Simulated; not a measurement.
# The perfect W wire along [110], 5 atoms a period, part 2 of 3

What gap, if any, does the W wire along [110], 5 atoms a period have, and how does it change with the functional and under strain?

DFT PBE, plane waves, PAW; relaxation of a wire's period (the session's first sound run).

So far. Step 2 (The relaxed wire): The cell's length comes to 4.112 Å with spin left out.

## (3) The perfect wire

This step: DFT PBE, plane waves, PAW; channels and complex bands of a perfect wire.

At the relaxed period the Bloch states of the perfect wire are found at each energy: those that move forward count the open channels, and those that decay describe how a disturbance dies away inside the wire itself. An energy step of 0.035 eV is under the 0.039 eV that the program asks for its thermal average at 300 K.

input.yaml reads:

```yaml
crystal:
  lattice:
    - [9.97, 0.0, 0.0]
    - [0.0, 11.283, 0.0]
    - [0.0, 0.0, 4.1120214341]
  atoms:
    - { symbol: W, position: [0.5, 0.500002526, 0.0] }
    - { symbol: W, position: [0.347618526, 0.500002526, 0.5] }
    - { symbol: W, position: [0.5, 0.333362641, 0.5] }
    - { symbol: W, position: [0.5, 0.666642411, 0.5] }
    - { symbol: W, position: [0.652381474, 0.500002526, 0.5] }
kpoints:
  mp_grid: { grid: [1, 1, 20] }
  band_path: { path: ["Γ", Z], npoints: 50 }
scf:
  occupations: { method: fermi_dirac, width: 0.05 }
hamiltonian:
  xc: pbe
output:
  transmission:
    e_range: [-2, 2]
    de: 0.035
    kmesh: [1, 1]
    reduced_basis: true
    leads: [[0, 0]]
  dos: { e_range: [-5, 4] }
  write_potential: true
  write_density: true
  volumetric_format: npy
  elf: true
```

Run with:

```
> dft run input.yaml --threads 8 --pin off --max-ram 16384MiB --backend cpu --events-out ev --progress --plain --runs-dir out
```

Numbers of over 12 decimals in the logs are rounded to 6 here.

Log:

```text
[...]
Crystal: 5 atoms, lattice volume = 462.568 Å³
Basis set: ecut = 420 eV, 9013 PW (Γ)
Bands: 42, of which v1, the nominal top of the filled ones, is band 35 counted from 1 (34 counted from 0)
Symmetry: 8 space group operations
[...]
k-points: 11 of 20
[...]
SCF iter   1: F=—  HF=-51909.238057 eV  |F-HF|=—  |Δ(HF+E_count)|=         —  Δρ=1.19e-2  dr2=1.24e0  ethr=1.77e-3  ⟨swp⟩=9.5  Hψ=2127  notcnv=0
[...]
SCF iter  11: F=-51909.007912 eV  HF=-51909.007912 eV  |F-HF|=9.05e-9  |Δ(HF+E_count)|=   2.87e-8  Δρ=1.32e-6  dr2=2.89e-8  ethr=1.43e-10  ⟨swp⟩=5.4  Hψ=1177  notcnv=0
SCF 1 converged in 11 iterations: F = -51909.007912 eV  dr2 = 2.89e-8
[...]
NSCF: frozen V_eff on 51 k-points
transmission: 6 of 36 steps passed
transmission: 12 of 36 steps passed
[...]
transmission: 36 of 36 steps passed
WARN: The output density's exchange-correlation potential varies sharply where the density is thin. Do not read a vacuum level from v_tot or v_xc, or from such a field of the output density. On a cell that repeats whose density bears no net charge and no dipole along the vacuum's axis use v_es (v_loc + v_h of the components); under efield.dipole_correction with no amplitude use v_es + v_field, which holds any externa [...]
SCF converged after 11 iterations
Free energy (F): -51909.007912 eV
[...]
Internal energy: -51908.938071 eV  (E = F + TS)
E sigma→0 (E₀):  -51908.972991 eV
Entropy (-TS):   -0.069841 eV (-13.968 meV/atom)
Fermi energy:    1.398128 eV
[...]
--- Band table (eV; the first three rows and the last of 11) ---
  k-point 0: bands = [... 31 lower, -0.3970, -0.3244, 0.8366, 0.8777, 1.4747, 1.4986, 1.8512, 1.9710, ... 3 higher]
  k-point 1: bands = [... 31 lower, -0.4868, -0.3046, 0.8822, 0.9551, 1.4841, 1.5044, 1.8870, 1.9766, ... 3 higher]
  k-point 2: bands = [... 31 lower, -0.6841, -0.2472, 0.8940, 1.2395, 1.5058, 1.5212, 1.9853, 1.9903, ... 3 higher]
  k-point 10: bands = [... 31 lower, 0.3742, 0.7822, 0.7890, 0.9905, 1.0039, 1.3892, 1.7233, 1.7633, ... 3 higher]
--- Transmission ---
  basis      : 989 plane waves across, 6 finite elements along
  points     : 1, standing for a mesh of 1 x 1
  filling    : by the input's occupations and mesh, since the crystals that have channels conduct as metals do. If one of these is a semiconductor, that mesh has misplaced its level
  energies   : 115 from -2.000000 to 1.990000 eV about the Fermi level, 0.035000 eV apart; the leads are filled to 0.000000 eV, and channels, transmission and decay are at -0.005000 eV
  crystal 0  : W5, at the sites [0, 0], period 4.1120 Å: whole cells are its period
    offset         : up to 0.0000 Å between an atom of the period and one for which it stands
    filled         : 21.7 meV under the level at which it is neutral
    channels       : 4.000000e0 a spin
    conductance    : 2.5098e14 S/m² at 300 K; may be off by some 0.0 % by where its bands' edges are placed, 6.8 % from the distance to neutral
```

The job ended after 1.7 min (8 threads of Arm Neoverse V2, shared host; peak memory 3 GiB; 12 min of CPU time).

The column dr2 measures how far the density is from self-consistency, as an energy; F and HF (Harris–Foulkes) agree once it is small.

Numbers from this step:

* energy at zero smearing: -51908.9730 eV
* channels at the energy nearest the Fermi level, one spin: 4
* conductance of the lead as this run defines it: 3.644 G₀
* band gap: 0 eV

The open channels of the lead, one spin by energy, zero at the Fermi level:

| energy (eV) | open channels of the lead, one spin |
| --- | --- |
| -2.000 | 4 |
| -1.895 | 3 |
| -1.790 | 2 |
| -1.685 | 3 |
| -1.615 | 3 |
| -1.510 | 3 |
| -1.405 | 3 |
| -1.300 | 4 |
| -1.195 | 2 |
| -1.090 | 2 |
| -0.985 | 1 |
| -0.915 | 1 |
| -0.810 | 1 |
| -0.705 | 1 |
| -0.600 | 1 |
| -0.495 | 3 |
| -0.390 | 3 |
| -0.285 | 3 |
| -0.215 | 3 |
| -0.110 | 3 |
| -0.005 | 4 |
| 0.100 | 5 |
| 0.205 | 4 |
| 0.310 | 4 |
| 0.415 | 4 |
| 0.485 | 5 |
| 0.590 | 6 |
| 0.695 | 4 |
| 0.800 | 3 |
| 0.905 | 3 |
| 1.010 | 2 |
| 1.115 | 4 |
| 1.185 | 4 |
| 1.290 | 5 |
| 1.395 | 2 |
| 1.500 | 3 |
| 1.605 | 2 |
| 1.710 | 2 |
| 1.815 | 2 |
| 1.885 | 1 |

The slowest values at each energy, most degenerate partners merged, listed up to 1.5 1/Å. The Im kz of the slowest decaying states by energy, zero at the Fermi level:

| energy (eV) | decay 1 (Å⁻¹) | decay 2 (Å⁻¹) | decay 3 (Å⁻¹) | decay 4 (Å⁻¹) |
| --- | --- | --- | --- | --- |
| -2.0000 | 0.191 | 0.286 | 0.287 | 0.474 |
| -1.7550 | 0.0475 | 0.0972 | 0.111 | 0.208 |
| -1.5100 | 0.109 | 0.140 | 0.174 | 0.310 |
| -1.2650 | 0.0806 | 0.124 | 0.151 | 0.314 |
| -0.9850 | 0.0576 | 0.116 | 0.154 | 0.294 |
| -0.7400 | 0.0844 | 0.140 | 0.161 | 0.217 |
| -0.4950 | 0.0322 | 0.112 | 0.141 | 0.229 |
| -0.2500 | 0.123 | 0.184 | 0.247 | 0.287 |
| -0.0050 | 0.0985 | 0.171 | 0.318 | 0.333 |
| 0.2400 | 0.0240 | 0.0605 | 0.171 | 0.185 |
| 0.4850 | 0.0693 | 0.193 | 0.268 | 0.340 |
| 0.7650 | 0.0469 | 0.0505 | 0.116 | 0.168 |
| 1.0100 | 0.0621 | 0.0760 | 0.132 | 0.167 |
| 1.2550 | 0.0829 | 0.161 | 0.215 | 0.289 |
| 1.5000 | 0.0545 | 0.116 | 0.143 | 0.209 |
| 1.7450 | 0.0624 | 0.112 | 0.144 | 0.166 |

The electronic bands at the labelled points (eV, zero at the Fermi level):

| point | band 32 | band 33 | band 34 | band 35 | band 36 | band 37 | band 38 | band 39 |
| --- | --- | --- | --- | --- | --- | --- | --- | --- |
| Γ | -1.80 | -1.72 | -0.56 | -0.52 | 0.08 | 0.10 | 0.45 | 0.57 |
| halfway | -1.80 | -1.37 | -0.48 | 0.11 | 0.22 | 0.47 | 0.67 | 0.69 |
| Z | -1.02 | -0.62 | -0.61 | -0.41 | -0.39 | -0.01 | 0.33 | 0.37 |

Electrostatic potential energy in the ca plane at fractional y = 0.500, with atoms of W within 0.2 Å of it. With pseudopotentials it is smooth inside the atoms' cores, unlike the true potential.

Ten even steps from '_' (-68 eV) to '@' (5 eV), each cell a mean:
```
@@@@@@@@@@@@@@@@@@@@@@@@@@@@
@@@@@@@@@@@@@@@@@@@@@@@@@@@@
@@@@@@@@@@@@@@@@@@@@@@@@@@@@
@@@@@@@@@@@@@@@@@@@@@@@@@@@@
@@@@@@@@@@@@@@@@@@@@@@@@@@@@
@@@@@@@@%%%%######%%@@@@@@@@
@@@@@@@@##++----==**%%@@@@@@
@@@@@@%%++::____..--##%%@@@@
@@@@@@%%++::______--##%%@@@@
**##%%%%##++::::--++%%%%####
..::++##%%%%######%%%%##==::
____--**%%@@@@@@@@@@%%++..__
__..==**%%%%%%%%%%%%%%**::__
==++##%%%%**++==++##%%%%**==
%%%%%%%%**--..__..==##%%%%%%
@@@@@@%%++::______::**%%@@@@
@@@@@@%%**--....::==##@@@@@@
@@@@@@@@%%##++++**##%%@@@@@@
@@@@@@@@@@%%%%%%%%@@@@@@@@@@
@@@@@@@@@@@@@@@@@@@@@@@@@@@@
@@@@@@@@@@@@@@@@@@@@@@@@@@@@
@@@@@@@@@@@@@@@@@@@@@@@@@@@@
@@@@@@@@@@@@@@@@@@@@@@@@@@@@
@@@@@@@@@@@@@@@@@@@@@@@@@@@@
```
Columns run along c (4.1 Å; values clipped at the 3rd and 97th percentile), rows up along a (10.0 Å). Atoms in or near the plane, at fractional coordinates: W at (0.00, 0.50), W at (0.50, 0.35), W at (0.50, 0.65).

Valence density in the ca plane at fractional y = 0.500, with atoms of W within 0.2 Å of it. It is the smooth field of the valence electrons, not physical close to the nuclei.

Values in e/Å³, 24 rows by 14 columns, each cell a mean:
```
0.0 0.0 0.0 0.0 0.0 0.0 0.0 0.0 0.0 0.0 0.0 0.0 0.0 0.0
0.0 0.0 0.0 0.0 0.0 0.0 0.0 0.0 0.0 0.0 0.0 0.0 0.0 0.0
0.0 0.0 0.0 0.0 0.0 0.0 0.0 0.0 0.0 0.0 0.0 0.0 0.0 0.0
0.0 0.0 0.0 0.0 0.0 0.0 0.0 0.0 0.0 0.0 0.0 0.0 0.0 0.0
0.0 0.0 0.0 0.0 0.0 0.0 0.1 0.1 0.0 0.0 0.0 0.0 0.0 0.0
0.0 0.0 0.1 0.1 0.1 0.2 0.4 0.4 0.3 0.2 0.1 0.1 0.1 0.0
0.1 0.1 0.1 0.2 0.6 1.4 2.6 2.9 2.2 1.1 0.3 0.2 0.1 0.1
0.1 0.2 0.2 0.4 1.4 3.6 5.0 4.8 4.8 2.9 0.8 0.3 0.2 0.1
0.3 0.3 0.3 0.5 1.6 3.8 5.1 4.7 4.9 3.2 0.9 0.4 0.3 0.3
1.0 0.8 0.6 0.6 0.9 1.9 3.2 3.5 2.7 1.6 0.7 0.5 0.7 0.9
4.2 3.5 1.6 0.7 0.5 0.6 0.7 0.8 0.7 0.6 0.5 0.9 2.4 3.7
4.6 5.1 2.9 1.0 0.4 0.4 0.4 0.4 0.4 0.4 0.5 1.3 4.1 5.0
5.0 4.8 2.4 0.9 0.5 0.4 0.4 0.4 0.4 0.4 0.5 1.1 3.5 4.9
2.4 1.9 1.0 0.6 0.6 1.0 1.5 1.7 1.3 0.9 0.6 0.7 1.3 2.1
0.5 0.4 0.4 0.5 1.3 2.9 4.6 4.7 4.1 2.4 0.8 0.5 0.4 0.4
0.2 0.2 0.3 0.5 1.7 4.0 5.0 4.5 5.1 3.4 0.9 0.4 0.2 0.2
0.1 0.1 0.2 0.3 1.0 2.6 4.3 4.5 3.8 2.1 0.6 0.2 0.1 0.1
0.1 0.1 0.1 0.1 0.3 0.6 1.1 1.3 0.9 0.5 0.2 0.1 0.1 0.1
0.0 0.0 0.0 0.1 0.1 0.1 0.1 0.1 0.1 0.1 0.1 0.0 0.0 0.0
0.0 0.0 0.0 0.0 0.0 0.0 0.0 0.0 0.0 0.0 0.0 0.0 0.0 0.0
0.0 0.0 0.0 0.0 0.0 0.0 0.0 0.0 0.0 0.0 0.0 0.0 0.0 0.0
0.0 0.0 0.0 0.0 0.0 0.0 0.0 0.0 0.0 0.0 0.0 0.0 0.0 0.0
0.0 0.0 0.0 0.0 0.0 0.0 0.0 0.0 0.0 0.0 0.0 0.0 0.0 0.0
0.0 0.0 0.0 0.0 0.0 0.0 0.0 0.0 0.0 0.0 0.0 0.0 0.0 0.0
```
Columns run along c (4.1 Å), rows up along a (10.0 Å). Atoms in or near the plane, at fractional coordinates: W at (0.00, 0.50), W at (0.50, 0.35), W at (0.50, 0.65).

ELF in the ca plane at fractional y = 0.500, with atoms of W within 0.2 Å of it. It is the smooth field of the valence electrons, not physical close to the nuclei.

Values, 24 rows by 14 columns, each cell a mean:
```
0.00 0.00 0.00 0.00 0.00 0.00 0.00 0.00 0.00 0.00 0.00 0.00 0.00 0.00
0.02 0.02 0.02 0.01 0.01 0.01 0.00 0.00 0.01 0.01 0.01 0.01 0.02 0.02
0.11 0.10 0.08 0.06 0.03 0.02 0.01 0.01 0.01 0.02 0.04 0.06 0.09 0.10
0.22 0.21 0.17 0.13 0.07 0.04 0.02 0.02 0.02 0.04 0.09 0.14 0.19 0.21
0.33 0.32 0.27 0.20 0.11 0.06 0.03 0.03 0.04 0.07 0.15 0.22 0.29 0.32
0.41 0.40 0.33 0.25 0.18 0.16 0.16 0.16 0.16 0.16 0.20 0.27 0.36 0.40
0.48 0.46 0.36 0.28 0.35 0.52 0.60 0.60 0.59 0.48 0.29 0.30 0.41 0.47
0.49 0.50 0.40 0.31 0.52 0.71 0.48 0.33 0.62 0.69 0.39 0.32 0.45 0.50
0.36 0.41 0.44 0.36 0.50 0.68 0.42 0.24 0.57 0.66 0.39 0.38 0.45 0.39
0.39 0.38 0.38 0.39 0.38 0.49 0.57 0.56 0.56 0.45 0.37 0.39 0.37 0.38
0.66 0.68 0.49 0.31 0.33 0.28 0.21 0.20 0.23 0.30 0.32 0.33 0.60 0.68
0.17 0.51 0.60 0.27 0.26 0.38 0.36 0.34 0.38 0.36 0.21 0.35 0.66 0.40
0.44 0.64 0.58 0.28 0.30 0.34 0.26 0.23 0.29 0.34 0.25 0.34 0.67 0.58
0.60 0.56 0.40 0.35 0.34 0.32 0.35 0.36 0.34 0.32 0.36 0.35 0.47 0.57
0.30 0.34 0.42 0.39 0.43 0.62 0.59 0.51 0.64 0.58 0.38 0.41 0.39 0.32
0.44 0.48 0.43 0.33 0.53 0.70 0.34 0.14 0.53 0.68 0.41 0.35 0.47 0.46
0.50 0.48 0.38 0.29 0.46 0.67 0.64 0.57 0.69 0.63 0.35 0.31 0.43 0.49
0.45 0.43 0.35 0.27 0.25 0.32 0.39 0.40 0.37 0.30 0.24 0.29 0.39 0.44
0.38 0.36 0.31 0.23 0.14 0.09 0.06 0.05 0.07 0.10 0.17 0.25 0.33 0.37
0.28 0.27 0.22 0.17 0.09 0.05 0.02 0.02 0.03 0.06 0.12 0.18 0.25 0.27
0.16 0.15 0.12 0.09 0.05 0.03 0.02 0.01 0.02 0.03 0.07 0.10 0.14 0.16
0.06 0.05 0.04 0.03 0.02 0.01 0.01 0.01 0.01 0.01 0.02 0.03 0.05 0.05
0.01 0.01 0.01 0.00 0.00 0.00 0.00 0.00 0.00 0.00 0.00 0.00 0.01 0.01
0.00 0.00 0.00 0.00 0.00 0.00 0.00 0.00 0.00 0.00 0.00 0.00 0.00 0.00
```
Columns run along c (4.1 Å), rows up along a (10.0 Å). Atoms in or near the plane, at fractional coordinates: W at (0.00, 0.50), W at (0.50, 0.35), W at (0.50, 0.65).

By hand: the program gives 2.5098 × 10^14 S/m² over the cell's cross-section of 112.49 Å² = 1.125 × 10^-18 m², so one cell conducts 2.823 × 10^-4 S. Divided by G0 = 2e²/h = 7.748 × 10^-5 S this is 3.64 G0, a resistance of 3.54 kΩ.

At the computed energy nearest the Fermi level there are 4 channels a spin, and the thermal average gives 3.64 G₀.

## (4) Levels at the same atoms, level LDA, cutoff 420 eV

This step: DFT LDA, plane waves, PAW; bands of a perfect wire at the PBE geometry.

The atoms stay at the PBE geometry and the functional changes. At fixed atoms LDA and the gradient-corrected functionals usually give like bands; this run checks that. Against the first PBE run of this kind, the mesh along the wire has 15 points against 20.

input.yaml, the sections that differ from step 3:

```yaml
kpoints:
  mp_grid: { grid: [1, 1, 15] }
  band_path: { path: ["Γ", Z], npoints: 50 }
hamiltonian:
  xc: lda
# crystal, scf: as in step 3
# output: removed
```

Log:

```text
[...]
Crystal: 5 atoms, lattice volume = 462.568 Å³
Basis set: ecut = 420 eV, 9013 PW (Γ)
Bands: 42, of which v1, the nominal top of the filled ones, is band 35 counted from 1 (34 counted from 0)
Symmetry: 8 space group operations
[...]
k-points: 8 of 15
[...]
SCF iter   1: F=—  HF=-50632.618503 eV  |F-HF|=—  |Δ(HF+E_count)|=         —  Δρ=1.24e-2  dr2=1.41e0  ethr=1.77e-3  ⟨swp⟩=9.4  Hψ=1571  notcnv=0
[...]
SCF iter  11: F=-50632.334178 eV  HF=-50632.334178 eV  |F-HF|=2.49e-8  |Δ(HF+E_count)|=   1.03e-7  Δρ=2.29e-6  dr2=8.26e-8  ethr=1.43e-10  ⟨swp⟩=4.1  Hψ=1027  notcnv=0
SCF 1 converged in 11 iterations: F = -50632.334178 eV  dr2 = 8.26e-8
[...]
SCF converged after 11 iterations
Free energy (F): -50632.334178 eV
[...]
Internal energy: -50632.253559 eV  (E = F + TS)
E sigma→0 (E₀):  -50632.293869 eV
Entropy (-TS):   -0.080619 eV (-16.124 meV/atom)
Fermi energy:    1.088844 eV
[...]
--- Band table (eV; the first three rows and the last of 8) ---
  k-point 0: bands = [... 31 lower, -0.7245, -0.6009, 0.5205, 0.6320, 1.1470, 1.1794, 1.5769, 1.7025, ... 3 higher]
  k-point 1: bands = [... 31 lower, -0.8699, -0.5663, 0.6395, 0.7185, 1.1568, 1.1940, 1.6400, 1.7098, ... 3 higher]
  k-point 2: bands = [... 31 lower, -1.0000, -0.4701, 0.6569, 1.1523, 1.1850, 1.2201, 1.7247, 1.7833, ... 3 higher]
  k-point 7: bands = [... 31 lower, 0.0461, 0.3931, 0.5364, 0.7431, 0.7898, 1.1091, 1.3667, 1.4262, ... 3 higher]
```

Run time: 4.2 s. Hardware: 8 threads; peak memory 1.2 GiB.

Numbers from this step:

- energy at zero smearing: -50632.2939 eV

Electronic bands along the path, in eV, zero at the Fermi level:

| point | band 32 | band 33 | band 34 | band 35 | band 36 | band 37 | band 38 | band 39 |
| --- | --- | --- | --- | --- | --- | --- | --- | --- |
| Γ | -1.81 | -1.69 | -0.57 | -0.46 | 0.06 | 0.09 | 0.49 | 0.61 |
| halfway | -1.77 | -1.35 | -0.43 | 0.11 | 0.17 | 0.49 | 0.66 | 0.68 |
| Z | -1.02 | -0.61 | -0.56 | -0.39 | -0.37 | -0.01 | 0.28 | 0.36 |

Bands cross the Fermi level, as under PBE at the relaxed period.

## (5) Another level of theory, level PBEsol, cutoff 420 eV

This step: DFT PBEsol, plane waves, PAW; bands of a perfect wire at the PBE geometry.

The atoms stay at the PBE geometry and the functional changes. At fixed atoms LDA and the gradient-corrected functionals usually give like bands; this run checks that. Against the first PBE run of this kind, the mesh along the wire has 15 points against 20.

Changes to input.yaml since step 4:

```diff
@@ -17,2 +17,2 @@
 hamiltonian:
-  xc: lda
+  xc: pbesol
```

Log:

```text
[...]
Crystal: 5 atoms, lattice volume = 462.568 Å³
Basis set: ecut = 420 eV, 9013 PW (Γ)
Bands: 42, of which v1, the nominal top of the filled ones, is band 35 counted from 1 (34 counted from 0)
Symmetry: 8 space group operations
[...]
k-points: 8 of 15
[...]
--- Band table (eV; the first three rows and the last of 8) ---
  k-point 0: bands = [... 31 lower, -0.4870, -0.3945, 0.7442, 0.8284, 1.4195, 1.4432, 1.8268, 1.9143, ... 3 higher]
  k-point 1: bands = [... 31 lower, -0.6357, -0.3602, 0.8361, 0.9450, 1.4296, 1.4581, 1.8885, 1.9229, ... 3 higher]
  k-point 2: bands = [... 31 lower, -0.7968, -0.2643, 0.8540, 1.3830, 1.4585, 1.4836, 1.9386, 2.0306, ... 3 higher]
  k-point 7: bands = [... 31 lower, 0.2717, 0.6225, 0.7378, 0.9474, 1.0159, 1.3337, 1.6371, 1.6622, ... 3 higher]
[key lines of the parts left out:]
SCF converged after 12 iterations
Free energy (F): -51266.358222 eV
Fermi energy:    1.334963 eV
```

Elapsed: 4.3 s, on 8 threads; peak memory 1.2 GiB; 31 s of CPU time.

Electronic bands along the path, in eV, zero at the Fermi level:

| point | band 32 | band 33 | band 34 | band 35 | band 36 | band 37 | band 38 | band 39 |
| --- | --- | --- | --- | --- | --- | --- | --- | --- |
| Γ | -1.82 | -1.73 | -0.59 | -0.51 | 0.08 | 0.11 | 0.49 | 0.58 |
| halfway | -1.81 | -1.38 | -0.47 | 0.11 | 0.20 | 0.46 | 0.67 | 0.69 |
| Z | -1.03 | -0.63 | -0.60 | -0.41 | -0.41 | -0.03 | 0.30 | 0.35 |

Bands cross the Fermi level, as under PBE at the relaxed period.

## (6) Another level of theory, level r2SCAN, cutoff 500 eV

This step: DFT r2SCAN, plane waves, PAW; bands of a perfect wire at the PBE geometry.

The atoms stay at the PBE geometry and the functional changes. r2SCAN also reads the kinetic-energy density; it often gives larger moments and wider gaps than PBE, at a higher cost. Against the first PBE run of this kind, the cutoff is 500 eV against 420 and the mesh along the wire has 15 points against 20.

Changes to input.yaml since step 5:

```diff
@@ -17,2 +17,2 @@
 hamiltonian:
-  xc: pbesol
+  xc: r2scan
```

Log:

```text
[...]
Crystal: 5 atoms, lattice volume = 462.568 Å³
Basis set: ecut = 500 eV, 11803 PW (Γ), exchange–correlation on 300×360×120 points (64 copies of the dense FFT grid, shifted against one another)
Bands: 42, of which v1, the nominal top of the filled ones, is band 35 counted from 1 (34 counted from 0)
Symmetry: 8 space group operations
[...]
k-points: 8 of 15
[...]
--- Band table (eV; the first three rows and the last of 8) ---
  k-point 0: bands = [... 31 lower, -0.4370, -0.3103, 0.7210, 0.9021, 1.6386, 1.7883, 1.9943, 2.0288, ... 3 higher]
  k-point 1: bands = [... 31 lower, -0.4815, -0.3971, 0.7296, 1.1227, 1.6576, 1.8007, 2.0039, 2.0865, ... 3 higher]
  k-point 2: bands = [... 31 lower, -0.8028, -0.2836, 0.7505, 1.5922, 1.6910, 1.8353, 2.0212, 2.2286, ... 3 higher]
  k-point 7: bands = [... 31 lower, 0.3423, 0.6332, 0.6599, 1.0304, 1.0879, 1.5081, 1.8559, 2.0096, ... 3 higher]
[key lines of the parts left out:]
SCF converged after 12 iterations
Free energy (F): -51970.399098 eV
Fermi energy:    1.521041 eV
```

It took 10 s on 8 threads; peak memory 2 GiB.

The electronic bands at the labelled points (eV, zero at the Fermi level):

| point | band 32 | band 33 | band 34 | band 35 | band 36 | band 37 | band 38 | band 39 |
| --- | --- | --- | --- | --- | --- | --- | --- | --- |
| Γ | -1.96 | -1.83 | -0.80 | -0.62 | 0.12 | 0.27 | 0.47 | 0.51 |
| halfway | -2.01 | -1.53 | -0.75 | 0.13 | 0.37 | 0.40 | 0.69 | 0.74 |
| Z | -1.15 | -0.87 | -0.81 | -0.53 | -0.51 | -0.05 | 0.35 | 0.49 |

Bands cross the Fermi level, as under PBE at the relaxed period.

[end of part 2 of 3]

[Logs are printed without paths, hosts, clocks, repeated set-up lines and the standing remarks that a program may print on its own settings, such as how far it seeks lower states.]

[Hosts, paths, dates, database ids (printed as entryN), source tags and the programs' standing remarks are cut or masked in the printed files.]
